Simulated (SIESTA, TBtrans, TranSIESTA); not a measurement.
# 1 layer of LiF(001) between Ag(100) leads: electron transport, first of a series, part 3 of 4

Aim: the trend of the conductance over a series that starts from 1 layer of LiF(001) between Ag(100) leads. The current runs along the third cell vector; the first and last atoms are layers of the leads.

SIESTA 5.4.2, TranSIESTA 5.4.2 and TBtrans 5.4.2; PBE, numerical atomic orbitals (DZP), PseudoDojo norm-conserving files converted to PSML; Green functions with half-infinite leads (the session's first sound run).

So far, transmission at the Fermi level: step 4 (transmission at zero bias, 15 atoms, case layers 1) 0.0760. Also open channels of the lead: step 4 0.904.

### Step 5. The junction at zero bias, 16 atoms, case layers 2

This step: PBE, numerical atomic orbitals (DZP), PseudoDojo norm-conserving files converted to PSML; open system by non-equilibrium Green functions (TranSIESTA 5.4.2).

System of this step: 2 layers of LiF(001) between Ag(100) leads. The cell holds 16 atoms: 12 Ag, 2 F and 2 Li. Cell: a = 2.934 Å, b = 2.934 Å, c = 30.275 Å, α = 90.0°, β = 90.0°, γ = 90.0°. Regions: left electrode layer, 4 atoms (4 Ag); scattering region, 8 atoms (4 Ag, 2 F and 2 Li); right electrode layer, 4 atoms (4 Ag). The structure's axis is c.

Changed here: layers 2.

The input, DEV.fdf:

```
SystemLabel DEV
NumberOfAtoms 16
NumberOfSpecies 3
%block ChemicalSpeciesLabel
  1 47 Ag
  2 9 F
  3 3 Li
%endblock ChemicalSpeciesLabel
LatticeConstant 1.0 Ang
%block LatticeVectors
  2.934493 0.000000 0.000000
  0.000000 2.934493 0.000000
  0.000000 0.000000 30.275000
%endblock LatticeVectors
AtomicCoordinatesFormat Ang
%block AtomicCoordinatesAndAtomicSpecies
  0.000000 0.000000 1.037500 1
  1.467247 1.467247 3.112500 1
  0.000000 0.000000 5.187500 1
  1.467247 1.467247 7.262500 1
  0.000000 0.000000 9.337500 1
  1.467247 1.467247 11.412500 1
  1.467247 1.467247 14.112500 2
  0.000000 0.000000 14.112500 3
  0.000000 0.000000 16.162500 2
  1.467247 1.467247 16.162500 3
  0.000000 0.000000 18.862500 1
  1.467247 1.467247 20.937500 1
  0.000000 0.000000 23.012500 1
  1.467247 1.467247 25.087500 1
  0.000000 0.000000 27.162500 1
  1.467247 1.467247 29.237500 1
%endblock AtomicCoordinatesAndAtomicSpecies
XC.Functional GGA
XC.Authors PBE
PAO.BasisSize DZP
PAO.EnergyShift 0.01 Ry
PAO.SplitNorm 0.15
Mesh.Cutoff 300 Ry
ElectronicTemperature 300 K
Spin non-polarized
MaxSCFIterations 200
SCF.MustConverge true
SCF.DM.Tolerance 0.002
SCF.H.Tolerance 0.03 eV
TS.SCF.DM.Tolerance 0.0001
TS.SCF.H.Tolerance 2.205e-04 Ry
SCF.Mixer.Method Pulay
SCF.Mixer.Weight 0.05
SCF.Mixer.History 10
WriteMullikenPop 1
PAO.Polarization.NonPerturbative true
%block kgrid.MonkhorstPack
  10 0 0 0.0
  0 10 0 0.0
  0 0 2 0.0
%endblock kgrid.MonkhorstPack
%block TS.Elecs
  Left
  Right
%endblock TS.Elecs
%block TS.Elec.Left
  HS ELEC.TSHS
  DM-init bulk
  chemical-potential Left
  semi-inf-direction -A3
  electrode-position 1
  bulk true
  Eta 0.0001 eV
  Out-of-core true
  tbt.Out-of-core false
%endblock TS.Elec.Left
%block TS.Elec.Right
  HS ELEC.TSHS
  DM-init bulk
  chemical-potential Right
  semi-inf-direction +A3
  electrode-position end -1
  bulk true
  Eta 0.0001 eV
  Out-of-core true
  tbt.Out-of-core false
%endblock TS.Elec.Right
%block TS.ChemPots
  Left
  Right
%endblock TS.ChemPots
%block TS.ChemPot.Left
  mu V/2
  contour.eq
    begin
      C-Left
      T-Left
    end
%endblock TS.ChemPot.Left
%block TS.Contour.C-Left
  part circle
  from -110.0 eV + V/2 to -10 kT + V/2
  points 40
  method g-legendre
%endblock TS.Contour.C-Left
%block TS.Contour.T-Left
  part tail
  from prev to inf
  points 10
  method g-fermi
%endblock TS.Contour.T-Left
%block TS.ChemPot.Right
  mu -V/2
  contour.eq
    begin
      C-Right
      T-Right
    end
%endblock TS.ChemPot.Right
%block TS.Contour.C-Right
  part circle
  from -110.0 eV - V/2 to -10 kT - V/2
  points 40
  method g-legendre
%endblock TS.Contour.C-Right
%block TS.Contour.T-Right
  part tail
  from prev to inf
  points 10
  method g-fermi
%endblock TS.Contour.T-Right
TS.Elecs.Neglect.Principal true
TS.Contours.Eq.Pole 2.5 eV
%block TS.Contours.nEq
  neq
%endblock TS.Contours.nEq
%block TS.Contour.nEq.neq
  part line
  from -|V|/2 - 5 kT to |V|/2 + 5 kT
  delta 0.02 eV
  method mid-rule
%endblock TS.Contour.nEq.neq
Diag.ParallelOverK true
SaveElectrostaticPotential true
DM.UseSaveDM true
SolutionMethod transiesta
TS.Voltage 0 eV
TS.SCF.dQ.Converge false
TS.Contours.nEq.Eta 0.005 eV
```

Launch:

```
OMP_NUM_THREADS=1 mpirun -n 8 siesta DEV.fdf > s1.scf0.out
```

The program printed:

```text
[...]
initatomlists: Number of atoms, orbitals, and projectors:     16   266   258
siesta: k-grid: Number of k-points = 116
ts: Voltage                                         =    0.0000 Volts
Attempting to read DM, EDM from TSDE file... Failed...
Attempting to read DM from file... Failed...
InitMesh: MESH = 32 x 32 x 320 = 327680
[...]
iscf     Eharris(eV)        E_KS(eV)     FreeEng(eV)     dDmax    Ef(eV) dHmax(eV)
[...]
ts-scf:   15   -63445.585293   -63445.583945   -63445.583945  0.000049 -2.806876  0.015099
[...]
ts-scf:   17   -63445.600422   -63445.570381   -63445.570381  0.000325 -2.806876  0.001348
ts-q:    95.682    75.651     0.332    75.651     0.332 -0.260E-02
ts-scf:   18   -63445.573272   -63445.571833   -63445.571833  0.000015 -2.806876  0.000579
[...]
SCF Convergence by DM+H criterion
max |DM_out - DM_in|         :     0.0000145907
max |H_out - H_in|      (eV) :     0.0005787288
     Q(TS) - Q(dev)          :    -0.0025976750
SCF cycle converged after 18 iterations
Total charge                  [Q]  :    247.99740
Excess charge                [dQ]  : -2.59767E-03
siesta:         Total =  -52343.997299
siesta:         Fermi =      -2.806876
Job completed
```

The job ended after 2 min (8 MPI ranks of Arm Neoverse V1, shared host; peak memory 1.7 GiB).

The open region is not held to a fixed charge; it ends 0.0026 electron under neutrality, which is small.

### Step 6. Transmission at zero bias, 16 atoms, case layers 2

This step: PBE, numerical atomic orbitals (DZP), PseudoDojo norm-conserving files converted to PSML; open system by non-equilibrium Green functions (TBtrans 5.4.2).

The input, TBT.fdf:

```
TS.Voltage 0 eV
%block TBT.k
  18 0 0 0.0
  0 18 0 0.0
  0 0 1 0.0
%endblock TBT.k
%block TBT.Contour.line
  from -1.02 eV to 1.02 eV
  delta 0.04 eV
  method mid-rule
%endblock TBT.Contour.line
TBT.T.Bulk true
TBT.DOS.Gf true
TBT.T.Eig 0
TBT.Elecs.Eta 0.0001 eV
%include DEV.fdf
```

Launch:

```
OMP_NUM_THREADS=1 mpirun -n 8 tbtrans TBT.fdf > s1.tbt0.out
```

The program printed:

```text
[set-up: chosen lines alone; mixer, timer, moment and ruler lines and repeats of a warning are left out throughout]
                           *  WELCOME TO TBtrans  *
reinit: Reading from file TBT.fdf
reinit: System Label: DEV
tbt: Number of transport k-points = 164
tbt: Electronic temperature (reference)             =  300.0000 K
tbt: No applied bias
tbt:           >> Electrodes <<
tbt: >> Left
tbt:   Chemical shift                               =    0.000000 eV
tbt:   Electronic temperature                       =  300.000000 K
[...]
tbt:   Chemical shift                               =    0.000000 eV
tbt:   Electronic temperature                       =  300.000000 K
tbt:   Electrode self-energy imaginary Eta          =  0.1000E-03 eV
ts:              >> TBtrans contour <<
 Left principal cell is perfect!
 Right principal cell is perfect!
Region (8): [A]-device
  [ 5 -- 12 ]
  [ 1 -- 4 ]
  [ 13 -- 16 ]
  [ 8 -- 12 ]
Region (3): [TRI] device region
tbt: [memory] sum of electrode and sparse: 5.358 MB
tbt: Estimated file size of DEV.TBT.nc: 8.593 MB
[...]
Currents (ensure entire Fermi function window):
Left -> Right, V [V] / I [A]:  0.00000     V /  0.00000     A
Left -> Right, V [V] / P [W]:  0.00000     V /  0.00000     W
```

Elapsed: 65 s, on 8 MPI ranks; peak memory 0.34 GiB.

One spin. Table of transmission by energy, zero at the Fermi level:

```tsv
energy (eV)	transmission
-1.000	0.00114
-0.920	0.00115
-0.880	0.00115
-0.800	0.00116
-0.720	0.00118
-0.640	0.00119
-0.600	0.00120
-0.520	0.00123
-0.440	0.00126
-0.360	0.00128
-0.320	0.00130
-0.240	0.00134
-0.160	0.00138
-0.120	0.00140
-0.040	0.00145
0.000	0.00148
0.040	0.00150
0.120	0.00157
0.160	0.00160
0.240	0.00168
0.320	0.00176
0.360	0.00181
0.440	0.00191
0.520	0.00202
0.600	0.00212
0.640	0.00216
0.720	0.00227
0.800	0.00237
0.880	0.00258
0.920	0.00271
1.000	0.00298
```

The conductance is 0.00148 G0, 0.019 times that of the case layers 1. The thermopower is negative, since T(E) rises through the Fermi level. By hand: Mott's formula S = −(π²k²T/3e) d ln T/dE has the factor 7.33 µV/K × eV at 300 K; T(−0.05 eV) = 0.001442 and T(+0.05 eV) = 0.001513 give a slope of 0.475 per eV and S ≈ -3.48 µV/K, against -3.49 from the full integral. Per area that is a resistance of 0.752 Ω µm².

### Step 7. Self-consistent junction, 0 V, 19 atoms, case layers 3

This step: PBE, numerical atomic orbitals (DZP), PseudoDojo norm-conserving files converted to PSML; open system by non-equilibrium Green functions (TranSIESTA 5.4.2).

System of this step: 3 layers of LiF(001) between Ag(100) leads. The cell holds 19 atoms: 13 Ag, 3 F and 3 Li. Cell: a = 2.934 Å, b = 2.934 Å, c = 34.400 Å, α = 90.0°, β = 90.0°, γ = 90.0°. Regions: left electrode layer, 4 atoms (4 Ag); scattering region, 11 atoms (5 Ag, 3 F and 3 Li); right electrode layer, 4 atoms (4 Ag). The structure's axis is c.

Changed here: layers 3.

Edit DEV.fdf of step 5 so:

```diff
@@ -1,3 +1,3 @@
 SystemLabel DEV
-NumberOfAtoms 16
+NumberOfAtoms 19
 NumberOfSpecies 3
@@ -12,3 +12,3 @@
   0.000000 2.934493 0.000000
-  0.000000 0.000000 30.275000
+  0.000000 0.000000 34.400000
 %endblock LatticeVectors
@@ -26,8 +26,11 @@
   1.467247 1.467247 16.162500 3
-  0.000000 0.000000 18.862500 1
-  1.467247 1.467247 20.937500 1
-  0.000000 0.000000 23.012500 1
-  1.467247 1.467247 25.087500 1
-  0.000000 0.000000 27.162500 1
-  1.467247 1.467247 29.237500 1
+  1.467247 1.467247 18.212500 2
+  0.000000 0.000000 18.212500 3
+  1.467247 1.467247 20.912500 1
+  0.000000 0.000000 22.987500 1
+  1.467247 1.467247 25.062500 1
+  0.000000 0.000000 27.137500 1
+  1.467247 1.467247 29.212500 1
+  0.000000 0.000000 31.287500 1
+  1.467247 1.467247 33.362500 1
 %endblock AtomicCoordinatesAndAtomicSpecies
```

Launch:

```
OMP_NUM_THREADS=1 mpirun -n 8 siesta DEV.fdf > s2.scf0.out
```

The program printed:

```text
[...]
initatomlists: Number of atoms, orbitals, and projectors:     19   304   297
siesta: k-grid: Number of k-points = 116
ts: Voltage                                         =    0.0000 Volts
Attempting to read DM, EDM from TSDE file... Failed...
Attempting to read DM from file... Failed...
InitMesh: MESH = 32 x 32 x 360 = 368640
[...]
iscf     Eharris(eV)        E_KS(eV)     FreeEng(eV)     dDmax    Ef(eV) dHmax(eV)
[...]
ts-scf:   23   -68532.956433   -68532.932689   -68532.932689  0.000532 -2.754097  0.023465
[...]
ts-scf:   25   -68532.937350   -68532.936086   -68532.936086  0.000047 -2.754097  0.008380
ts-q:   124.668    75.651     0.334    75.651     0.348  0.643E-03
ts-scf:   26   -68532.940336   -68532.938248   -68532.938248  0.000058 -2.754097  0.001566
[...]
SCF Convergence by DM+H criterion
max |DM_out - DM_in|         :     0.0000583138
max |H_out - H_in|      (eV) :     0.0015661910
     Q(TS) - Q(dev)          :     0.0006431929
SCF cycle converged after 26 iterations
Total charge                  [Q]  :    277.00064
Excess charge                [dQ]  :  6.43193E-04
siesta:         Total =  -57431.363714
siesta:         Fermi =      -2.754097
Job completed
```

It took 2.8 min on 8 MPI ranks; peak memory 1.8 GiB.

The open region is not held to a fixed charge; it ends 6.4e-4 electron over neutrality, which is small.

### Step 8. T(E) at 0 V, 19 atoms, case layers 3

This step: PBE, numerical atomic orbitals (DZP), PseudoDojo norm-conserving files converted to PSML; open system by non-equilibrium Green functions (TBtrans 5.4.2).

TBT.fdf is that of step 6.

Launch:

```
OMP_NUM_THREADS=1 mpirun -n 8 tbtrans TBT.fdf > s2.tbt0.out
```

The program printed:

```text
[set-up: chosen lines alone; mixer, timer, moment and ruler lines and repeats of a warning are left out throughout]
                           *  WELCOME TO TBtrans  *
reinit: Reading from file TBT.fdf
reinit: System Label: DEV
tbt: Number of transport k-points = 164
tbt: Electronic temperature (reference)             =  300.0000 K
tbt: No applied bias
tbt:           >> Electrodes <<
tbt: >> Left
tbt:   Chemical shift                               =    0.000000 eV
tbt:   Electronic temperature                       =  300.000000 K
[...]
tbt:   Chemical shift                               =    0.000000 eV
tbt:   Electronic temperature                       =  300.000000 K
tbt:   Electrode self-energy imaginary Eta          =  0.1000E-03 eV
ts:              >> TBtrans contour <<
 Left principal cell is perfect!
 Right principal cell is perfect!
Region (11): [A]-device
  [ 5 -- 15 ]
  [ 1 -- 4 ]
  [ 16 -- 19 ]
  [ 12 -- 15 ]
Region (3): [TRI] device region
tbt: [memory] sum of electrode and sparse: 6.093 MB
tbt: Estimated file size of DEV.TBT.nc: 9.805 MB
[...]
Currents (ensure entire Fermi function window):
Left -> Right, V [V] / I [A]:  0.00000     V /  0.00000     A
Left -> Right, V [V] / P [W]:  0.00000     V /  0.00000     W
```

The job ended after 68 s (8 MPI ranks; peak memory 0.34 GiB).

One spin. The transmission by energy, zero at the Fermi level:

```tsv
energy (eV)	transmission
-1.000	5.1e-5
-0.960	5.1e-5
-0.880	5.0e-5
-0.840	5.0e-5
-0.800	5.0e-5
-0.720	5.0e-5
-0.680	5.0e-5
-0.640	5.0e-5
-0.560	5.0e-5
-0.520	5.1e-5
-0.440	5.3e-5
-0.400	5.4e-5
-0.360	5.5e-5
-0.280	5.5e-5
-0.240	5.6e-5
-0.200	5.6e-5
-0.120	5.7e-5
-0.080	5.7e-5
-0.040	5.8e-5
0.000	5.9e-5
0.040	6.1e-5
0.080	6.2e-5
0.120	6.3e-5
0.200	6.6e-5
0.240	6.8e-5
0.280	7.0e-5
0.360	7.3e-5
0.400	7.3e-5
0.440	7.5e-5
0.520	8.0e-5
0.560	8.3e-5
0.640	9.0e-5
0.680	9.3e-5
0.720	9.7e-5
0.800	1.1e-4
0.840	1.1e-4
0.880	1.2e-4
0.960	1.3e-4
1.000	1.4e-4
```

The conductance is 6.0e-5 G0, 7.8e-4 times that of the case layers 1. The thermopower is negative, since T(E) rises through the Fermi level. Per area that is a resistance of 18.7 Ω µm².

### Step 9. The junction at zero bias, 20 atoms, case layers 4

This step: PBE, numerical atomic orbitals (DZP), PseudoDojo norm-conserving files converted to PSML; open system by non-equilibrium Green functions (TranSIESTA 5.4.2).

System of this step: 4 layers of LiF(001) between Ag(100) leads. The cell holds 20 atoms: 12 Ag, 4 F and 4 Li. Its edges and angles: a = 2.934 Å, b = 2.934 Å, c = 34.375 Å, α = 90.0°, β = 90.0°, γ = 90.0°. Regions: left electrode layer, 4 atoms (4 Ag); scattering region, 12 atoms (4 Ag, 4 F and 4 Li); right electrode layer, 4 atoms (4 Ag). The structure's axis is c.

Changed here: layers 4.

Edit DEV.fdf of step 7 so:

```diff
@@ -1,3 +1,3 @@
 SystemLabel DEV
-NumberOfAtoms 19
+NumberOfAtoms 20
 NumberOfSpecies 3
@@ -12,3 +12,3 @@
   0.000000 2.934493 0.000000
-  0.000000 0.000000 34.400000
+  0.000000 0.000000 34.375000
 %endblock LatticeVectors
@@ -28,9 +28,10 @@
   0.000000 0.000000 18.212500 3
-  1.467247 1.467247 20.912500 1
-  0.000000 0.000000 22.987500 1
-  1.467247 1.467247 25.062500 1
-  0.000000 0.000000 27.137500 1
-  1.467247 1.467247 29.212500 1
-  0.000000 0.000000 31.287500 1
-  1.467247 1.467247 33.362500 1
+  0.000000 0.000000 20.262500 2
+  1.467247 1.467247 20.262500 3
+  0.000000 0.000000 22.962500 1
+  1.467247 1.467247 25.037500 1
+  0.000000 0.000000 27.112500 1
+  1.467247 1.467247 29.187500 1
+  0.000000 0.000000 31.262500 1
+  1.467247 1.467247 33.337500 1
 %endblock AtomicCoordinatesAndAtomicSpecies
```

Launch:

```
OMP_NUM_THREADS=1 mpirun -n 8 siesta DEV.fdf > s3.scf0.out
```

The program printed:

```text
[...]
initatomlists: Number of atoms, orbitals, and projectors:     20   304   300
siesta: k-grid: Number of k-points = 116
ts: Voltage                                         =    0.0000 Volts
Attempting to read DM, EDM from TSDE file... Failed...
Attempting to read DM from file... Failed...
InitMesh: MESH = 32 x 32 x 360 = 368640
[...]
iscf     Eharris(eV)        E_KS(eV)     FreeEng(eV)     dDmax    Ef(eV) dHmax(eV)
[...]
ts-scf:   16   -65185.629961   -65185.667651   -65185.667651  0.000416 -2.805490  0.027894
[...]
ts-scf:   18   -65185.664391   -65185.681328   -65185.681328  0.000308 -2.805490  0.000579
ts-q:   115.680    75.651     0.333    75.651     0.333 -0.294E-02
ts-scf:   19   -65185.680086   -65185.680695   -65185.680695  0.000006 -2.805490  0.000279
[...]
SCF Convergence by DM+H criterion
max |DM_out - DM_in|         :     0.0000061458
max |H_out - H_in|      (eV) :     0.0002793068
     Q(TS) - Q(dev)          :    -0.0029422649
SCF cycle converged after 19 iterations
Total charge                  [Q]  :    267.99706
Excess charge                [dQ]  : -2.94226E-03
siesta:         Total =  -54084.106161
siesta:         Fermi =      -2.805490
Job completed
```

It took 2.3 min on 8 MPI ranks; peak memory 1.8 GiB.

The open region is not held to a fixed charge; it ends 0.0029 electron under neutrality, which is small.

### Step 10. T(E) at 0 V, 20 atoms, case layers 4

This step: PBE, numerical atomic orbitals (DZP), PseudoDojo norm-conserving files converted to PSML; open system by non-equilibrium Green functions (TBtrans 5.4.2).

TBT.fdf is that of step 8.

Launch:

```
OMP_NUM_THREADS=1 mpirun -n 8 tbtrans TBT.fdf > s3.tbt0.out
```

The program printed:

```text
[set-up: chosen lines alone; mixer, timer, moment and ruler lines and repeats of a warning are left out throughout]
                           *  WELCOME TO TBtrans  *
reinit: Reading from file TBT.fdf
reinit: System Label: DEV
tbt: Number of transport k-points = 164
tbt: Electronic temperature (reference)             =  300.0000 K
tbt: No applied bias
tbt:           >> Electrodes <<
tbt: >> Left
tbt:   Chemical shift                               =    0.000000 eV
tbt:   Electronic temperature                       =  300.000000 K
[...]
tbt:   Chemical shift                               =    0.000000 eV
tbt:   Electronic temperature                       =  300.000000 K
tbt:   Electrode self-energy imaginary Eta          =  0.1000E-03 eV
ts:              >> TBtrans contour <<
 Left principal cell is perfect!
 Right principal cell is perfect!
Region (12): [A]-device
  [ 5 -- 16 ]
  [ 1 -- 4 ]
  [ 17 -- 20 ]
  [ 12 -- 16 ]
Region (4): [TRI] device region
tbt: [memory] sum of electrode and sparse: 6.316 MB
tbt: Estimated file size of DEV.TBT.nc: 9.805 MB
[...]
Currents (ensure entire Fermi function window):
Left -> Right, V [V] / I [A]:  0.00000     V /  0.00000     A
Left -> Right, V [V] / P [W]:  0.00000     V /  0.00000     W
```

Elapsed: 67 s, on 8 MPI ranks; peak memory 0.34 GiB.

One spin. The transmission by energy, zero at the Fermi level:

```tsv
energy (eV)	transmission
-1.000	6.2e-6
-0.920	6.1e-6
-0.880	6.1e-6
-0.800	6.1e-6
-0.720	6.1e-6
-0.640	6.2e-6
-0.600	6.2e-6
-0.520	6.3e-6
-0.440	6.4e-6
-0.360	6.5e-6
-0.320	6.5e-6
-0.240	6.6e-6
-0.160	6.7e-6
-0.120	6.8e-6
-0.040	6.9e-6
0.000	7.0e-6
0.040	7.1e-6
0.120	7.3e-6
0.160	7.4e-6
0.240	7.6e-6
0.320	7.9e-6
0.360	8.0e-6
0.440	8.3e-6
0.520	8.6e-6
0.600	9.0e-6
0.640	9.3e-6
0.720	9.6e-6
0.800	1.0e-5
0.880	1.1e-5
0.920	1.1e-5
1.000	1.2e-5
```

The conductance is 7.0e-6 G0, 9.2e-5 times that of the case layers 1. The thermopower is negative, since T(E) rises through the Fermi level. Per area that is a resistance of 158 Ω µm².

### Step 11. Self-consistent junction, 0 V, 23 atoms, case layers 5

This step: PBE, numerical atomic orbitals (DZP), PseudoDojo norm-conserving files converted to PSML; open system by non-equilibrium Green functions (TranSIESTA 5.4.2).

System of this step: 5 layers of LiF(001) between Ag(100) leads. The cell holds 23 atoms: 13 Ag, 5 F and 5 Li. Its edges and angles: a = 2.934 Å, b = 2.934 Å, c = 38.500 Å, α = 90.0°, β = 90.0°, γ = 90.0°. Regions: left electrode layer, 4 atoms (4 Ag); scattering region, 15 atoms (5 Ag, 5 F and 5 Li); right electrode layer, 4 atoms (4 Ag). The structure's axis is c.

Changed here: layers 5.

Edit DEV.fdf of step 9 so:

```diff
@@ -1,3 +1,3 @@
 SystemLabel DEV
-NumberOfAtoms 20
+NumberOfAtoms 23
 NumberOfSpecies 3
@@ -12,3 +12,3 @@
   0.000000 2.934493 0.000000
-  0.000000 0.000000 34.375000
+  0.000000 0.000000 38.500000
 %endblock LatticeVectors
@@ -30,8 +30,11 @@
   1.467247 1.467247 20.262500 3
-  0.000000 0.000000 22.962500 1
-  1.467247 1.467247 25.037500 1
-  0.000000 0.000000 27.112500 1
-  1.467247 1.467247 29.187500 1
-  0.000000 0.000000 31.262500 1
-  1.467247 1.467247 33.337500 1
+  1.467247 1.467247 22.312500 2
+  0.000000 0.000000 22.312500 3
+  1.467247 1.467247 25.012500 1
+  0.000000 0.000000 27.087500 1
+  1.467247 1.467247 29.162500 1
+  0.000000 0.000000 31.237500 1
+  1.467247 1.467247 33.312500 1
+  0.000000 0.000000 35.387500 1
+  1.467247 1.467247 37.462500 1
 %endblock AtomicCoordinatesAndAtomicSpecies
```

Launch:

```
OMP_NUM_THREADS=1 mpirun -n 8 siesta DEV.fdf > s4.scf0.out
```

The program printed:

```text
[...]
initatomlists: Number of atoms, orbitals, and projectors:     23   342   339
siesta: k-grid: Number of k-points = 116
ts: Voltage                                         =    0.0000 Volts
Attempting to read DM, EDM from TSDE file... Failed...
Attempting to read DM from file... Failed...
InitMesh: MESH = 32 x 32 x 432 = 442368
[...]
iscf     Eharris(eV)        E_KS(eV)     FreeEng(eV)     dDmax    Ef(eV) dHmax(eV)
[...]
ts-scf:   24   -70273.031162   -70273.023544   -70273.023544  0.000173 -2.754077  0.003799
[...]
ts-scf:   26   -70273.016417   -70273.025668   -70273.025668  0.000208 -2.754077  0.000162
ts-q:   144.667    75.651     0.335    75.651     0.348  0.675E-03
ts-scf:   27   -70273.025392   -70273.025534   -70273.025534  0.000011 -2.754077  0.000515
[...]
SCF Convergence by DM+H criterion
max |DM_out - DM_in|         :     0.0000111069
max |H_out - H_in|      (eV) :     0.0005152717
     Q(TS) - Q(dev)          :     0.0006752269
SCF cycle converged after 27 iterations
Total charge                  [Q]  :    297.00068
Excess charge                [dQ]  :  6.75227E-04
siesta:         Total =  -59171.451000
siesta:         Fermi =      -2.754077
Job completed
```

The job ended after 3.5 min (8 MPI ranks; peak memory 1.9 GiB).

The open region is not held to a fixed charge; it ends 6.8e-4 electron over neutrality, which is small.

(Continued in part 4 of 4.)

[Logs are printed without paths, hosts, clocks, repeated set-up lines and the standing remarks that a program may print on its own settings, such as how far it seeks lower states.]

[Hosts, paths, dates, database ids (printed as entryN), source tags and the programs' standing remarks are cut or masked in the printed files.]

[The hand estimate by Mott's formula is printed only where it lies within 25 % of the full integral.]
